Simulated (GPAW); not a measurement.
# Collinear magnetic orders of Fe2 V8 Fe2 110 with GPAW

Aim: find out whether Fe2 V8 Fe2 110 carries moments, and which collinear order costs least.

Calculated with GPAW 26.7.0; PBE; plane waves with GPAW's PAW setups, scalar-relativistic.

### 1. The starting structure

The cell holds 12 atoms: 4 Fe and 8 V. Its edges and angles: a = 2.619 Å, b = 2.619 Å, c = 34.585 Å, α = 90.0°, β = 90.0°, γ = 109.5°. ideal sites on the substrate's mesh, layer spacings from atomic volumes, unrelaxed, 12 A of vacuum. Vacuum lies along c.

### 2. Run 1 (ferro ++++)

The parallel start comes first: it fits the smallest cell, keeps the most symmetry and shows whether parallel moments form.

order1.py reads:

```python
import json
import numpy as np
from ase import Atoms
from ase.parallel import paropen, parprint
from gpaw import GPAW

atoms = Atoms(['Fe', 'Fe', 'V', 'V', 'V', 'V', 'V', 'V', 'V', 'V', 'Fe', 'Fe'],
    cell=[[1.512, -2.138291, 0.0],
         [1.512, 2.138291, 0.0],
         [0.0, 0.0, 34.585164]],
    scaled_positions=[[0.0, 0.0, 0.173485],
         [0.5, 0.5, 0.22625],
         [0.0, 0.0, 0.283553],
         [0.5, 0.5, 0.345395],
         [0.0, 0.0, 0.407237],
         [0.5, 0.5, 0.469079],
         [0.0, 0.0, 0.530921],
         [0.5, 0.5, 0.592763],
         [0.0, 0.0, 0.654605],
         [0.5, 0.5, 0.716447],
         [0.0, 0.0, 0.77375],
         [0.5, 0.5, 0.826515]],
    pbc=True,
    magmoms=[2.6, 2.6, 0.0, 0.0, 0.0, 0.0, 0.0, 0.0, 0.0, 0.0, 2.6, 2.6])
atoms.calc = GPAW(mode={'name': 'pw', 'ecut': 450},
    xc='PBE',
    kpts={'size': (20, 20, 1), 'gamma': True},
    occupations={'name': 'fermi-dirac', 'width': 0.05},
    convergence={'density': 1e-05, 'energy': 1e-05},
    maxiter=200,
    mixer={'name': 'pulay', 'beta': 0.03, 'nmaxold': 8, 'weight': 100},
    symmetry={'tolerance': 1e-4},
    txt='order1.txt')
e = atoms.get_potential_energy(force_consistent=True)
res = {'free_energy': e, 'energy_sigma0': atoms.get_potential_energy(), 'fermi_energy': atoms.calc.get_fermi_level()}
res['moments'] = atoms.get_magnetic_moments().tolist()
res['total'] = atoms.get_magnetic_moment()
parprint('site moments (muB):', np.round(res['moments'], 3))
parprint(f"total moment: {res['total']:.3f} muB")
parprint(f'free energy: {e:.6f} eV')
atoms.calc.write('order1.gpw')
with paropen('results.json', 'w') as f:
    json.dump(res, f)
```

Started as:

```
$ OMP_NUM_THREADS=1 mpirun -n 8 gpaw python order1.py > order1.log
```

Numbers of over 12 decimals in the logs are rounded to 6 here.

The program printed:

```text
site moments (muB): [ 2.721  2.084 -0.364 -0.053 -0.005 -0.01  -0.01  -0.005 -0.053 -0.364
  2.084  2.721]
total moment: 8.702 muB
free energy: -102.251785 eV

--- order1.txt ---
Input parameters:
  mode=PW(ecut=450),
  convergence={'density': 1e-05, 'energy': 1e-05},
  kpts=MonkhorstPack(size=(20, 20, 1), gamma=True),
  maxiter=200,
  mixer=Pulay(name='pulay', nmaxold=8, beta=0.03, weight=100, sigma=0.015, g_ss=None),
  occupations=Occupations(name='fermi-dirac', width=0.05),
  symmetry=Symmetry(tolerance=0.0001),
  xc=XC(name='PBE')

Diagonalizing LCAO Hamiltonian
Converting LCAO to pw mode

           Fe

       Fe

           V

       V

           V

       V

           V

       V

           V

       V

           Fe

       Fe

Atoms  # Å, Bohr magnetons
|    | symbol |        x |        y |         z |    initial magnetic moments |
|----|--------|----------|----------|-----------|-----------------------------|
|  0 |     Fe | 0.000000 | 0.000000 |  6.000007 | ( 0.0000,  0.0000,  2.6000) |
|  1 |     Fe | 1.512000 | 0.000000 |  7.824893 | ( 0.0000,  0.0000,  2.6000) |
|  2 |      V | 0.000000 | 0.000000 |  9.806727 | ( 0.0000,  0.0000,  0.0000) |
|  3 |      V | 1.512000 | 0.000000 | 11.945543 | ( 0.0000,  0.0000,  0.0000) |
|  4 |      V | 0.000000 | 0.000000 | 14.084358 | ( 0.0000,  0.0000,  0.0000) |
|  5 |      V | 1.512000 | 0.000000 | 16.223174 | ( 0.0000,  0.0000,  0.0000) |
|  6 |      V | 0.000000 | 0.000000 | 18.361990 | ( 0.0000,  0.0000,  0.0000) |
|  7 |      V | 1.512000 | 0.000000 | 20.500806 | ( 0.0000,  0.0000,  0.0000) |
|  8 |      V | 0.000000 | 0.000000 | 22.639621 | ( 0.0000,  0.0000,  0.0000) |
|  9 |      V | 1.512000 | 0.000000 | 24.778437 | ( 0.0000,  0.0000,  0.0000) |
| 10 |     Fe | 0.000000 | 0.000000 | 26.760271 | ( 0.0000,  0.0000,  2.6000) |
| 11 |     Fe | 1.512000 | 0.000000 | 28.585157 | ( 0.0000,  0.0000,  2.6000) |

Unit cell  # Å
| periodic |        x |         y |         z |   lengths |     angles |
|----------|----------|-----------|-----------|-----------|------------|
|      yes | 1.512000 | -2.138291 |  0.000000 |  2.618861 |  90.000000 |
|      yes | 1.512000 |  2.138291 |  0.000000 |  2.618861 |  90.000000 |
|      yes | 0.000000 |  0.000000 | 34.585164 | 34.585164 | 109.471223 |

Number of symmetries: 4

BZ-sampling:
  Number of BZ points: 400
  Number of IBZ points: 111

  Monkhorst-Pack size: [20, 20, 1]
  Monkhorst-Pack shift: [0.025, 0.025, 0.0]

K-points  # in reciprocal-cell coordinates
|     |                                coordinates |     weight |
|-----|--------------------------------------------|------------|
|   0 | ( -0.00000000,  -0.00000000,   0.00000000) | 0.00250000 |
|   1 | (  0.05000000,  -0.05000000,   0.00000000) | 0.00500000 |
|   2 | (  0.05000000,  -0.00000000,   0.00000000) | 0.01000000 |
|   3 | (  0.05000000,   0.05000000,   0.00000000) | 0.00500000 |
|   4 | (  0.10000000,  -0.10000000,   0.00000000) | 0.00500000 |
|   5 | (  0.10000000,  -0.05000000,   0.00000000) | 0.01000000 |
|   6 | (  0.10000000,  -0.00000000,   0.00000000) | 0.01000000 |
|   7 | (  0.10000000,   0.05000000,   0.00000000) | 0.01000000 |
|   8 | (  0.10000000,   0.10000000,   0.00000000) | 0.00500000 |
|   9 | (  0.15000000,  -0.15000000,   0.00000000) | 0.00500000 |
| ... |                                            |            |
| 110 | (  0.50000000,   0.50000000,   0.00000000) | 0.00250000 |

Plane wave coefficients: 4941
Cutoff: 450.000000 eV

Spin-components: 2 (collinear spins)
Bands:           92
Projectors:      72
Spin-degeneracy: 1
Datatype:        complex128

Parallelization:
  kpt:    8
  domain: 1
  band:   1

Density:
  Valence electrons: 136.0
  Components: 2
  Grid points: [ 14  14 175]
  Charge: 0.0  # |e|

Potential:
  Grid points: [ 14  14 175]

species:
  Fe:
    name:    Iron
    Z:       26.0
    valence: 8
    core:    18
    charge:  0.0  # [|e|]
    compensation charges:
      type: gauss
      rc: 0.33  # [Å]
      lmax: 2
    cutoffs:
      filter: 2.06  # [Å]
      core: 2.67  # [Å]
    projectors
    | kind |    occ | energy [eV] | rcut [Å] |
    |------|--------|-------------|----------|
    |   4s |  2.000 |      -5.291 |    1.164 |
    |   4p |  0.000 |      -1.326 |    1.058 |
    |   3d |  6.000 |      -7.505 |    1.058 |
    |    s |        |      21.920 |    1.164 |
    |    p |        |      25.885 |    1.058 |
    |    d |        |      19.706 |    1.058 |

    Using partial waves for Fe as LCAO basis

  V:
    name:    Vanadium
    Z:       23.0
    valence: 13
    core:    10
    charge:  0.0  # [|e|]
    compensation charges:
      type: gauss
      rc: 0.37  # [Å]
      lmax: 2
    cutoffs:
      filter: 2.14  # [Å]
      core: 0.96  # [Å]
    projectors
    | kind |    occ | energy [eV] | rcut [Å] |
    |------|--------|-------------|----------|
    |   3s |  2.000 |     -70.222 |    1.254 |
    |   4s |  2.000 |      -4.702 |    1.254 |
    |   3p |  6.000 |     -44.043 |    1.281 |
    |   4p |  0.000 |      -1.444 |    1.281 |
    |   3d |  3.000 |      -5.164 |    1.169 |
    |    d |        |      22.047 |    1.169 |

    Using partial waves for V as LCAO basis

Reference energy: -345041.782897  # eV

eigensolver:
  PPCG
  Converge bands: occupied
  niter=2

density mixing:
  Pulay-Mixer
  Linear mixing parameters: 0.03
  Old densities: 8
  Fourier metric: weight=100, sigma=0.015

occupation numbers:
  Fermi-Dirac:
    width: 0.0500  # eV

poisson solver:
  ecut: 3600.000000  # eV

xc functional:
  name: PBE with 2 nearest neighbor stencil

convergence criteria:
- Maximum integral of absolute [dens]ity change: 1e-05 electrons / valence electron
- Maximum [total energy] change in last 3 cyles: 1e-05 eV / valence electron
- Maximum integral of absolute [eigenst]ate change: 4e-08 eV^2 / valence electron
maximum number of iterations: 200

SCF iterations
|iter     |      energy | eigst |  dens |  magmom |
|---------|-------------|-------|-------|---------|
|iter:   1|       0s | -134.420893 | +0.74 |       | +10.4277|
|iter:   2|      13s | -750.841241 | +2.40 | -0.60 | +10.2879|
|iter:   3|      26s | -243.338350 | +1.45 | -0.32 | +10.1701|
|iter:   4|      38s | -133.027386 | +1.19 | -0.40 | +10.0799|
|iter:   5|      51s | -117.878292 | +0.71 | -0.57 | +10.0473|
|iter:   6|      64s | -115.789493 | +0.51 | -0.76 | +10.0566|
|iter:   7|      77s | -122.895822 | -0.30 | -0.73 | +10.0427|
|iter:   8|      90s | -132.550920 | -1.00 | -0.65 | +10.0809|
|iter:   9|     102s | -174.723219 | -0.54 | -0.60 | +10.1594|
|iter:  10|     115s | -106.052802 | -0.13 | -0.51 |  +9.8419|
[... 80 iterations left out ...]
|iter:  91|    1120s | -102.178398c| -7.67c| -4.52 |  +8.7006|
|iter:  92|    1126s | -102.178399c| -7.74c| -4.51 |  +8.7003|
|iter:  93|    1133s | -102.178400c| -7.64c| -4.58 |  +8.6996|
|iter:  94|    1140s | -102.178400c| -7.67c| -4.58 |  +8.6994|
|iter:  95|    1146s | -102.178400c| -7.77c| -4.59 |  +8.6994|
|iter:  96|    1152s | -102.178400c| -7.82c| -4.63 |  +8.6996|
|iter:  97|    1158s | -102.178398c| -7.64c| -4.65 |  +8.7011|
|iter:  98|    1164s | -102.178397c| -7.74c| -4.85 |  +8.7019|
|iter:  99|    1170s | -102.178397c| -7.71c| -4.99 |  +8.7023|
|iter: 100|    1177s | -102.178397c| -7.98c| -5.09c|  +8.7025|

Converged in 100 steps
Energy contributions relative to reference atoms: (reference = -345041.782897)

Energy contributions:
  Kinetic:          -0.494015
  Coulomb:          -4.275433
  Zero:              1.735207
  External:          0.000000
  Xc:              -99.070768
  Entropy:          -0.146777
  Spinorbit:         0.000000
  ----------------------------
  Free energy:    -102.251785
  Extrapolated:   -102.178397

dipole moment: (-44.056249, -0.000000, -0.000681)  # |e|*Ang

Total magnetic moment: (0.000000, 0.000000, 8.702469)

Local magnetic moments
|        x |        y |         z |
|----------|----------|-----------|
| 0.000000 | 0.000000 |  2.720611 |  # Fe   0
| 0.000000 | 0.000000 |  2.084477 |  # Fe   1
| 0.000000 | 0.000000 | -0.363670 |  # V    2
| 0.000000 | 0.000000 | -0.052531 |  # V    3
| 0.000000 | 0.000000 | -0.005306 |  # V    4
| 0.000000 | 0.000000 | -0.010244 |  # V    5
| 0.000000 | 0.000000 | -0.010257 |  # V    6
| 0.000000 | 0.000000 | -0.005303 |  # V    7
| 0.000000 | 0.000000 | -0.052523 |  # V    8
| 0.000000 | 0.000000 | -0.363671 |  # V    9
| 0.000000 | 0.000000 |  2.084475 |  # Fe  10
| 0.000000 | 0.000000 |  2.720614 |  # Fe  11

Fermi level: 5.373
Eigenvalues  # (at kpt = [-0.000, -0.000, 0.000])
| band index |      eig [eV] | occ [0-1] |      eig [eV] | occ [0-1] |
|------------|---------------|-----------|---------------|-----------|
|          0 |       -58.384 |     1.000 |       -58.674 |     1.000 |
|        ... |               |           |               |           |
|         57 |         4.120 |     1.000 |         5.282 |     0.862 |
|         58 |         4.170 |     1.000 |         5.329 |     0.709 |
|         59 |         4.170 |     1.000 |         5.340 |     0.658 |
|         60 |         4.362 |     1.000 |         5.383 |     0.448 |
|         61 |         4.491 |     1.000 |         5.421 |     0.279 |
|         62 |         4.494 |     1.000 |         5.490 |     0.088 |
|         63 |         4.496 |     1.000 |         5.562 |     0.022 |
|         64 |         4.689 |     1.000 |         5.651 |     0.004 |
|         65 |         4.817 |     1.000 |         5.714 |     0.001 |
|         66 |         4.817 |     1.000 |         5.748 |     0.001 |
|         67 |         4.919 |     1.000 |         5.769 |     0.000 |
|         68 |         5.171 |     0.983 |         5.852 |     0.000 |
|         69 |         5.418 |     0.289 |         6.055 |     0.000 |
|         70 |         5.440 |     0.208 |         6.279 |     0.000 |
|         71 |         5.478 |     0.110 |         6.345 |     0.000 |
|        ... |               |           |               |           |
|         91 |         7.796 |     0.000 |         7.642 |     0.000 |

No gap
No difference between direct/indirect transitions
```

Elapsed: 20 min, on 8 MPI ranks of Intel Xeon 6975P-C (Granite Rapids), shared host; peak memory 3.8 GiB; 2.7 h of CPU time.

Spin moment in the augmentation sphere by atom:

```
atom  spin moment in the augmentation sphere (μB)
 Fe1                                         2.72
 Fe2                                         2.08
  V3                                        -0.36
  V4                                        -0.05
  V5                                        -0.01
  V6                                        -0.01
  V7                                        -0.01
  V8                                        -0.01
  V9                                        -0.05
 V10                                        -0.36
Fe11                                         2.08
Fe12                                         2.72
```

Read from the output:

* magnetization: 8.702 μB
* final state: ferrimagnetic

After 100 cycles the largest moment stands at 2.72 μB.

(Part 1 of 2 ends here.)

[Logs and program files are shortened in this print: banners, set-up blocks, solver, clock and traceback lines can be left out without a mark of their own.]

[Logs are printed without paths, hosts, clocks, repeated set-up lines and the standing remarks that a program may print on its own settings, such as how far it seeks lower states.]

[Hosts, paths, dates, database ids (printed as entryN), source tags and the programs' standing remarks are cut or masked in the printed files.]

[Where a cell is said to come from a database of computed structures, the database is the Materials Project.]
